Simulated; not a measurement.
# 1T-NiSe2 bilayer (AA) in a perpendicular field

What dipole does a perpendicular field induce in the 1T-NiSe2 bilayer (AA)? A positive field points along +c.

Calculated with an electronic-structure code; plane-wave DFT, r2SCAN-D4, built-in PAW, in the first sound run; inputs show where later runs differ.

## (1) Set-up

The cell holds 6 atoms: 4 Se and 2 Ni. Its edges and angles: a = 3.550 Å, b = 3.550 Å, c = 46.183 Å, α = 90.0°, β = 90.0°, γ = 120.0°. Regions: layer 1: 1T-NiSe2, 3 atoms (2 Se and 1 Ni); layer 2: 1T-NiSe2, 3 atoms (2 Se and 1 Ni). Vacuum lies along c.

## (2) Relaxing the slab

The starting cell is a guess, so the in-plane lattice and the atoms are relaxed first, with the slab cut off from its images along the normal.

Contents of input.yaml:

```yaml
crystal:
  lattice:
    - [3.55, 0.0, 0.0]
    - [-1.775, 3.0743901834, 0.0]
    - [0.0, 0.0, 46.1829680623]
  atoms:
    - { symbol: Se, position: [0.6666666667, 0.3333333333, 0.4179029805] }
    - { symbol: Ni, position: [0.0, 0.0, 0.442170412] }
    - { symbol: Se, position: [0.3333333333, 0.6666666667, 0.4664378435] }
    - { symbol: Se, position: [0.6666666667, 0.3333333333, 0.5335621565] }
    - { symbol: Ni, position: [0.0, 0.0, 0.557829588] }
    - { symbol: Se, position: [0.3333333333, 0.6666666667, 0.5820970195] }
  periodic: [true, true, false]
kpoints:
  mp_grid: { grid: [12, 12, 1] }
hamiltonian:
  xc: r2scan
  dispersion: d4
scf:
  occupations: { method: fermi_dirac, width: 0.05 }
  convergence: { dr2_threshold: 1.0e-09 }
relax:
  f_tol: 0.004
  max_steps: 90
  cell: {}
output:
  write_potential: true
  write_density: true
  volumetric_format: npy
```

On the command line:

```console
$ dft run input.yaml --threads 4 --pin off --max-ram 12288MiB --backend cpu --events-out ev --progress --plain --runs-dir out
```

Numbers of over 12 decimals in the logs are rounded to 6 here.

The log of the run:

```text
Warning: relax.cell: scf.convergence.dr2_threshold = 1e-9 eV is looser than the 1.94073785043e-10 eV advised for a relaxation that steers and ends on the stress (1e-10 eV for each atom of the cell: 6, times the square of relax.cell.stress_2d_tol = 0.05 N/m over 17.6 Å (the atoms' height at the walk's start and 5 Å past either face), 2.844e-2 GPa, over a crystal's default 0.05). What an SCF threshold leaves in a stress goes as its square root, and in the free energy as the threshold itself, and one threshold admits the most on a small cell: [figures from the program's tests cut] Set scf.convergence.dr2_threshold to 1.94073785043e-10 eV or tighter. [rest of the remark cut]
Engine: dft, aarch64-unknown-linux-gnu
Pseudopotentials: kind: paw
Pseudopotential: Se, paw, valence charge 16, recommended cutoff 500 eV (meta_gga), Se.paw
Pseudopotential: Ni, paw, valence charge 18, recommended cutoff 500 eV (meta_gga), Ni.paw
Functional definition: r2SCAN
  parameter k0 = 0.174
  parameter k1 = 0.065
  parameter a1 = 4.9479
  exchange = r2scan_x(k0 = k0, k1 = k1, a1 = a1)
  correlation = r2scan_c
Crystal: 6 atoms, lattice volume = 504.045 Å³
Basis set: ecut = 500 eV, 12913 PW (Γ), exchange–correlation on 108×108×1440 points (64 copies of the dense FFT grid, shifted against one another)
Bands: 60, of which v1, the nominal top of the filled ones, is band 50 counted from 1 (49 counted from 0)
Symmetry: 12 space group operations
Space group: P-3m1 (ITA 164), of the structure as read, at distance tolerance 8.0e-5 Å
k-points: 19 of 144
Non-local potential: Se, projectors of the file, l = 0: 2, l = 1: 2, l = 2: 3, l = 3: 1
Non-local potential: Ni, projectors of the file, l = 0: 3, l = 1: 2, l = 2: 3, l = 3: 1
PAW form: soft (Blöchl's): semilocal exchange-correlation on the pseudo side does not see the compensation charge
PAW frozen core: Se, regenerated for the run's functional (the file was generated under x = pbe(κ = 0.804, μ = 0.219515), c = pbe(β = 0.066725))
PAW frozen core: Ni, regenerated for the run's functional (the file was generated under x = pbe(κ = 0.804, μ = 0.219515), c = pbe(β = 0.066725))
PAW one-centre angular grid: Se, 590 points (default); XC on 160 Gauss nodes
PAW one-centre angular grid: Ni, 590 points (default); XC on 160 Gauss nodes
Initial density: superposition of atomic densities (neutral atoms: chi_scale 0, normalization atom), corrected by the library's trained network
Initial wavefunctions: pseudopotential atomic-orbital guess
Functional: x = r2scan, c = r2scan; τ floored in thin density (d = 2e-4 eV/Å³)
SCF iter   1: F=—  HF=-33605.122697 eV  |F-HF|=—  |Δ(HF+E_count)|=         —  Δρ=2.14e-3  dr2=1.94e-2  dr2_τ=8.84e-2  ethr=1.77e-3  ⟨swp⟩=14.5  Hψ=6341  notcnv=0  defer=20
preconditioner: auto → LDOS  [metal: Δε(μ)=0.077 eV  Ē_g=9.746 eV  σ=0.050 eV  W_gap=0.36  n_scr=60 (ndim 8)  ℏωp=11.0 eV  f_vac=0.761  D(μ)=1.94/eV (n_scr^D=12)  β→1.0]
SCF iter   2: F=—  HF=-33605.306044 eV  |F-HF|=—  |Δ(HF+E_count)|=   1.83e-1  Δρ=4.30e-3  dr2=7.71e-2  dr2_τ=4.66e-4  ethr=1.94e-5  ⟨swp⟩=4.5  Hψ=3564  notcnv=0  defer=34
SCF iter   3: F=—  HF=-33605.297701 eV  |F-HF|=—  |Δ(HF+E_count)|=   8.34e-3  Δρ=1.25e-3  dr2=6.17e-3  dr2_τ=1.36e-4  ethr=1.94e-5  ⟨swp⟩=3.3  Hψ=2519  notcnv=0  defer=34
SCF iter   4: F=—  HF=-33605.298351 eV  |F-HF|=—  |Δ(HF+E_count)|=   6.50e-4  Δρ=7.27e-4  dr2=1.83e-3  dr2_τ=1.03e-5  ethr=6.17e-6  ⟨swp⟩=3.0  Hψ=1825  notcnv=0  defer=34
SCF iter   5: F=—  HF=-33605.298102 eV  |F-HF|=—  |Δ(HF+E_count)|=   2.50e-4  Δρ=2.08e-4  dr2=2.32e-4  dr2_τ=4.29e-6  ethr=1.83e-6  ⟨swp⟩=2.9  Hψ=1893  notcnv=0  defer=34
SCF iter   6: F=—  HF=-33605.298097 eV  |F-HF|=—  |Δ(HF+E_count)|=   4.65e-6  Δρ=1.19e-4  dr2=6.61e-5  dr2_τ=2.59e-7  ethr=2.32e-7  ⟨swp⟩=2.4  Hψ=1705  notcnv=0  defer=34
SCF iter   7: F=—  HF=-33605.298086 eV  |F-HF|=—  |Δ(HF+E_count)|=   1.12e-5  Δρ=2.17e-5  dr2=3.20e-6  dr2_τ=1.49e-8  ethr=6.61e-8  ⟨swp⟩=1.8  Hψ=1415  notcnv=0  defer=34
SCF iter   8: F=—  HF=-33605.298123 eV  |F-HF|=—  |Δ(HF+E_count)|=   3.67e-5  Δρ=7.59e-6  dr2=2.49e-7  dr2_τ=2.24e-9  ethr=3.20e-9  ⟨swp⟩=3.0  Hψ=1806  notcnv=0  defer=34
SCF iter   9: F=—  HF=-33605.298123 eV  |F-HF|=—  |Δ(HF+E_count)|=   1.46e-7  Δρ=2.78e-6  dr2=2.62e-8  dr2_τ=2.18e-10  ethr=2.49e-10  ⟨swp⟩=3.0  Hψ=1886  notcnv=0  defer=34
SCF iter  10: F=—  HF=-33605.298123 eV  |F-HF|=—  |Δ(HF+E_count)|=   4.74e-9  Δρ=4.63e-7  dr2=1.09e-9  dr2_τ=2.24e-11  ethr=2.62e-11  ⟨swp⟩=3.2  Hψ=2015  notcnv=0  defer=34
SCF iter  11: F=-33605.298123 eV  HF=-33605.298123 eV  |F-HF|=2.14e-9  |Δ(HF+E_count)|=  6.77e-10  Δρ=1.21e-7  dr2=1.10e-10  dr2_τ=2.97e-12  ethr=1.00e-12  ⟨swp⟩=11.3  Hψ=8013  notcnv=0
SCF 1 converged in 11 iterations: F = -33605.298123 eV  dr2 = 1.10e-10
  greatest PAW one-centre occupation: 1.001 electrons in one spin orbital (limit 2), on the Ni atom at site 4 (counted from 0), in its partial waves of l = 1
relax step   1: F+E_penalty+E_count = -33605.29812275 eV  Δ(F+E_penalty+E_count) = +0.000e0 eV  max|allowed force component| = 1.313e0 eV/Å  Δτ_max = 0.0000 Å  P = +2.906 N/m  Ω = 504.045 Å³  fix = [c, alpha, beta]  reactions: c +0.000 N/m  (11 SCF iters, accepted)
Crystal: 6 atoms, lattice volume = 486.969 Å³
Basis set: ecut = 500 eV, 12337 PW (Γ), exchange–correlation on 108×108×1440 points (64 copies of the dense FFT grid, shifted against one another)
Initial density: handed on by an earlier stage of this run
Initial wavefunctions: those handed on with the density
iter 1 solved again at ethr=9.36e-5 eV; its pass at ethr=3.10e-3 eV (dr2=9.36e-2 eV) is discarded
SCF iter   1: F=—  HF=-33605.281621 eV  |F-HF|=—  |Δ(HF+E_count)|=         —  Δρ=8.46e-3  dr2=9.29e-2  dr2_τ=5.22e-1  ethr=9.36e-5  ⟨swp⟩=4.0  Hψ=7479  notcnv=0
preconditioner: auto → LDOS  [metal: Δε(μ)=0.047 eV  Ē_g=9.571 eV  σ=0.050 eV  W_gap=0.23  n_scr=48 (ndim 8)  ℏωp=11.2 eV  f_vac=0.756  D(μ)=2.41/eV (n_scr^D=12)  β→1.0]
SCF iter   2: F=—  HF=-33605.615009 eV  |F-HF|=—  |Δ(HF+E_count)|=   3.33e-1  Δρ=3.37e-3  dr2=7.12e-2  dr2_τ=1.48e-3  ethr=9.29e-5  ⟨swp⟩=4.7  Hψ=2787  notcnv=0
SCF iter   3: F=—  HF=-33605.605039 eV  |F-HF|=—  |Δ(HF+E_count)|=   9.97e-3  Δρ=7.79e-4  dr2=1.44e-3  dr2_τ=1.06e-4  ethr=7.12e-5  ⟨swp⟩=3.7  Hψ=1918  notcnv=0  defer=1
SCF iter   4: F=—  HF=-33605.606151 eV  |F-HF|=—  |Δ(HF+E_count)|=   1.11e-3  Δρ=5.69e-4  dr2=2.31e-3  dr2_τ=1.71e-5  ethr=1.44e-6  ⟨swp⟩=3.5  Hψ=2897  notcnv=0  defer=1
SCF iter   5: F=—  HF=-33605.605900 eV  |F-HF|=—  |Δ(HF+E_count)|=   2.51e-4  Δρ=1.58e-4  dr2=1.61e-4  dr2_τ=1.34e-6  ethr=1.44e-6  ⟨swp⟩=3.5  Hψ=2131  notcnv=0  defer=5
[...]
relax step   6: F+E_penalty+E_count = -33605.62553791 eV  Δ(F+E_penalty+E_count) = -6.925e-5 eV  max|allowed force component| = 8.125e-3 eV/Å  Δτ_max = 0.0030 Å  P = -0.005 N/m  Ω = 494.138 Å³  energy of the carried Pulay correction = +7.232e-4 eV  fix = [c, alpha, beta]  reactions: c -0.000 N/m  (7 SCF iters, accepted)
[...]
relax step   7: F+E_penalty+E_count = -33605.62554504 eV  Δ(F+E_penalty+E_count) = -7.135e-6 eV  max|allowed force component| = 1.283e-4 eV/Å  Δτ_max = 0.0004 Å  P = -0.000 N/m  Ω = 494.109 Å³  energy of the carried Pulay correction = +7.254e-4 eV  fix = [c, alpha, beta]  reactions: c -0.000 N/m  (6 SCF iters, accepted)
Initial wavefunctions: pseudopotential atomic-orbital guess (no wavefunctions were taken with the density)
iter 1 solved again at ethr=1.28e-6 eV; its pass at ethr=3.10e-3 eV (dr2=1.28e-3 eV) is discarded
SCF iter   1: F=—  HF=-33605.624823 eV  |F-HF|=—  |Δ(HF+E_count)|=         —  Δρ=1.65e-5  dr2=2.81e-7  dr2_τ=5.58e-7  ethr=1.28e-6  ⟨swp⟩=5.5  Hψ=10180  notcnv=0
eigensolver tolerance schedule: the retry pair's looser diagonalisation over-reported the residual by 4552.19 of it (diagonalisation noise at an unbounded share of the residual, at the tolerance the schedule requests for it); recorded, not acted on — ethr = c·dr2/N_el stays at c = 1.0e-1
SCF iter   2: F=—  HF=-33605.624856 eV  |F-HF|=—  |Δ(HF+E_count)|=   3.23e-5  Δρ=1.19e-4  dr2=5.15e-5  dr2_τ=2.10e-7  ethr=2.81e-10  ⟨swp⟩=5.1  Hψ=3822  notcnv=0
SCF iter   3: F=—  HF=-33605.624848 eV  |F-HF|=—  |Δ(HF+E_count)|=   7.21e-6  Δρ=2.25e-5  dr2=2.70e-6  dr2_τ=1.99e-8  ethr=2.81e-10  ⟨swp⟩=3.5  Hψ=2536  notcnv=0
SCF iter   4: F=—  HF=-33605.624851 eV  |F-HF|=—  |Δ(HF+E_count)|=   2.31e-6  Δρ=1.59e-5  dr2=1.15e-6  dr2_τ=8.75e-9  ethr=2.81e-10  ⟨swp⟩=3.6  Hψ=2506  notcnv=0
SCF iter   5: F=—  HF=-33605.624850 eV  |F-HF|=—  |Δ(HF+E_count)|=   1.89e-7  Δρ=1.25e-6  dr2=1.19e-8  dr2_τ=3.55e-10  ethr=2.81e-10  ⟨swp⟩=2.2  Hψ=2186  notcnv=0
iter 6 met the thresholds in force, and the SCF goes on: an eigenvalue changes by 6.38 meV, over its tolerance of 1.04 meV (output.eigenvalues, Limitations)
SCF iter   6: F=-33605.624851 eV  HF=-33605.624851 eV  |F-HF|=3.56e-9  |Δ(HF+E_count)|=   9.85e-8  Δρ=3.19e-7  dr2=4.43e-10  dr2_τ=8.32e-12  ethr=1.00e-12  ⟨swp⟩=16.3  Hψ=10269  notcnv=0
iter 7 met the thresholds in force, and the SCF goes on: an eigenvalue changes by 6.83 meV, over its tolerance of 1.03 meV (output.eigenvalues, Limitations)
SCF iter   7: F=-33605.624851 eV  HF=-33605.624851 eV  |F-HF|=1.11e-9  |Δ(HF+E_count)|=   2.75e-9  Δρ=8.35e-8  dr2=8.62e-11  dr2_τ=2.52e-12  ethr=1.00e-12  ⟨swp⟩=9.2  Hψ=7764  notcnv=0
Mixer restart at iter 7: flushing history
SCF iter   8: F=-33605.624851 eV  HF=-33605.624851 eV  |F-HF|=2.69e-9  |Δ(HF+E_count)|=   1.48e-9  Δρ=2.65e-7  dr2=3.26e-9  dr2_τ=1.55e-11  ethr=1.00e-12  ⟨swp⟩=2.0  Hψ=1479  notcnv=0  κ⁻¹=1.0e0(r=1)
SCF iter   9: F=-33605.624851 eV  HF=-33605.624851 eV  |F-HF|=1.02e-10  |Δ(HF+E_count)|=  1.24e-10  Δρ=1.15e-7  dr2=4.57e-10  dr2_τ=2.07e-12  ethr=1.00e-12  ⟨swp⟩=9.8  Hψ=7295  notcnv=0
SCF 8 converged in 9 iterations: F = -33605.624851 eV  dr2 = 4.57e-10
relax step   8: F+E_penalty+E_count = -33605.62485057 eV  Δ(F+E_penalty+E_count) = +6.945e-4 eV  max|allowed force component| = 1.385e-4 eV/Å  Δτ_max = 0.0000 Å  P = -0.007 N/m  Ω = 494.109 Å³  fix = [c, alpha, beta]  reactions: c -0.000 N/m  stress off target by 6.63e-3 N/m on what of the cell is left free  SCF on the basis re-selected at this cell (its energy is not comparable with the rows above)  (9 SCF iters)
basis re-selected at this cell: Δ(F+E_penalty+E_count) = +6.945e-4 eV, ΔP = -0.007 N/m vs the last step (what re-selecting the basis moved, of the pressure what is left beyond the Pulay correction that the steps carried, after the strain that the cell walked since its last selection, with what the two solves' SCF thresholds leave and, on support functions, any second-order correction that the steps lacked; it is no m [...]
WARN: The output density's exchange-correlation potential varies sharply where the density is thin. Do not read a vacuum level from v_tot or v_xc, or from such a field of the output density. On a cell that repeats whose density bears no net charge and no dipole along the vacuum's axis use v_es (v_loc + v_h of the components); under efield.dipole_correction with no amplitude use v_es + v_field, which holds any externa [...]
SCF converged after 9 iterations
an eigenvalue changed by more than its tolerance at an iteration that met the thresholds in force, so the SCF went on 2 times, its first undamped step at iteration 7: the last check found none over its tolerance
Free energy (F): -33605.624851 eV
Harris-Foulkes:  -33605.624851 eV  (|F-HF|=1.02e-10)
Internal energy: -33605.606788 eV  (E = F + TS)
E sigma→0 (E₀):  -33605.615819 eV
Entropy (-TS):   -0.018063 eV (-3.010 meV/atom)
Fermi energy:    -5.172864 eV
--- Per-component energies (eV) ---
  E_band       = -3940.612231
  E_kinetic    = 1038.093812
  E_local      = -729007.918531  (includes V_loc(G=0)·N_el)
  E_nonlocal   = -1100.351915
  E_hartree    = 363020.346451
  E_xc         = -550.353037
  E_vxc        = -656.586064  (∫ρ·V_xc dr)
  E_paw        = -10988.148779  (= ΣΔE_a)
  E_vpaw       = -292.721252  (= ΣTr[D̂ρ^β])
  E_aug_tail   = -0.000365  (compensation charges beyond the density's cutoff)
  E_vtau       = 38.188894  (kinetic-family band-sum trace: ∫τ·v_τ [+ j·A + Jᵃ·Aᵃ] dr)
  E_ewald      = 343991.125193
  E_disp       = -0.740398  (pairwise vdW)
  E_core_change = -7.659218  (= ΣΔE_core)
  E_smearing   = -0.018063  (= −TS)
  E_closure    = -0.000000  (closes the sum)
  Σ components = -33605.624851   (vs F -33605.624851, Δ=0.00e0)
--- Forces (eV/Å), atoms counted from 1 ---
  atom   1  Se     0.00000000     0.00000000    -0.00011060
  atom   2  Ni    -0.00000000    -0.00000000     0.00013852
  atom   3  Se    -0.00000000     0.00000000     0.00001231
  atom   4  Se     0.00000000     0.00000000    -0.00001231
  atom   5  Ni     0.00000000     0.00000000    -0.00013852
  atom   6  Se    -0.00000000    -0.00000000     0.00011060
  max |Σ_I F_I| component: 1.73e-18 eV/Å
--- 2D stress c σ (N/m, compression-positive) ---
       -0.006632      -0.000000      -0.000000
       -0.000000      -0.006632      -0.000000
       -0.000000      -0.000000      -0.000000
  P = ½ c Tr σ = -0.0066 N/m
--- Band table (eV; the first three rows and the last of 19) ---
  k-point 0: bands = [... 46 lower, -5.5284, -5.2962, -5.2962, -4.7273, -3.7782, -3.7782, -3.5173, -3.5173, ... 6 higher]
  k-point 1: bands = [... 46 lower, -5.7184, -5.6704, -5.4106, -4.6282, -4.1175, -3.8769, -3.8301, -3.5313, ... 6 higher]
  k-point 2: bands = [... 46 lower, -6.0518, -6.0375, -5.7498, -5.3007, -4.6618, -4.1234, -3.9320, -3.5507, ... 6 higher]
  k-point 18: bands = [... 46 lower, -7.3039, -7.3039, -7.0852, -7.0852, -5.0779, -5.0779, -4.0406, -4.0406, ... 6 higher]
  the weakly bound empty levels are not read free of the cell's end (no_gap_told)
--- Relaxed structure (7 steps of the walk, 7 accepted, 1 SCFs on fresh bases) ---
  F+E_penalty+E_count = -33605.62485057 eV   max|allowed force component| = 1.385e-4 eV/Å   (the final SCF, on the basis selected at the relaxed cell)
  cell:  # Å, volume = 494.1086 Å³
    - [3.514835, 0, 0]
    - [-1.757418, 3.043936, 0]
    - [0, 0, 46.1829680623]
  atoms:
    - { symbol: Se, position: [0.666667, 0.333333, 0.418813] }
    - { symbol: Ni, position: [1.0532255443386502e-18, 2.1064510886773e-18, 0.445960] }
    - { symbol: Se, position: [0.333333, 0.666667, 0.472350] }
    - { symbol: Se, position: [0.666667, 0.333333, 0.527650] }
    - { symbol: Ni, position: [-1.05322554433865e-18, -2.106451088677299e-18, 0.554040] }
    - { symbol: Se, position: [0.333333, 0.666667, 0.581187] }
```

Run time: 3.4 min. Hardware: 4 threads of Arm Neoverse V1, shared host; peak memory 2.3 GiB.

This run has no spin polarisation, although Ni can carry a moment.

The steps of the relaxation:

| step | energy less that of the first step (eV) | largest force component (eV/Å) | volume (Å³) |
| --- | --- | --- | --- |
| 1 | 0.0000 | 1.3126 | 504.04 |
| 2 | -0.3078 | 0.1608 | 486.97 |
| 3 | -0.3141 | 0.1859 | 491.07 |
| 4 | -0.3227 | 0.0668 | 498.61 |
| 5 | -0.3273 | 0.0283 | 493.80 |
| 6 | -0.3274 | 0.0081 | 494.14 |
| 7 | -0.3274 | 0.0001 | 494.11 |
| 8* | -0.3267 | 0.0001 | 494.11 |

Relaxation steps marked * repeat the geometry before them on a plane-wave basis chosen anew for their cell, so energy and pressure can jump there.

The run keeps the 12 symmetry operations that it works with, so distortions that break them were not tested.

| cell as run | before | after | change |
| --- | --- | --- | --- |
| a (Å) | 3.550 | 3.515 | -1.0 % |
| b (Å) | 3.550 | 3.515 | -1.0 % |

The atoms that moved most (Å, along periodic axes as changes of fractional coordinates times the final cell, across vacuum about the mean position):

```
atom     dx     dy      dz  length
 Se3  0.000  0.000   0.273   0.273
 Se4  0.000  0.000  -0.273   0.273
 Ni2  0.000  0.000   0.175   0.175
 Ni5  0.000  0.000  -0.175   0.175
 Se6  0.000  0.000  -0.042   0.042
 Se1  0.000  0.000   0.042   0.042
```

The relaxed structure:

```xyz
6
Lattice="3.5148 0.0000 0.0000 -1.7574 3.0439 0.0000 0.0000 0.0000 46.1830" Properties=species:S:1:pos:R:3
Se    1.7574    1.0146   19.3420
Ni    0.0000    0.0000   20.5957
Se    0.0000    2.0293   21.8145
Se    1.7574    1.0146   24.3684
Ni    0.0000    0.0000   25.5872
Se    0.0000    2.0293   26.8410
```

Numbers from this step:

```
energy at zero smearing : -33605.6158 eV
```

The lattice constant a goes from 3.550 to 3.515 Å.

(Part 1 of 4 ends here.)

[Logs are printed without paths, hosts, clocks, repeated set-up lines and the standing remarks that a program may print on its own settings, such as how far it seeks lower states.]

[Hosts, paths, dates, database ids (printed as entryN), source tags and the programs' standing remarks are cut or masked in the printed files.]

[Maps of the electrostatic potential energy from the program leave out the sawtooth potential of an applied field or a dipole correction, so their vacuum need not be flat; planar profiles and work functions include it.]
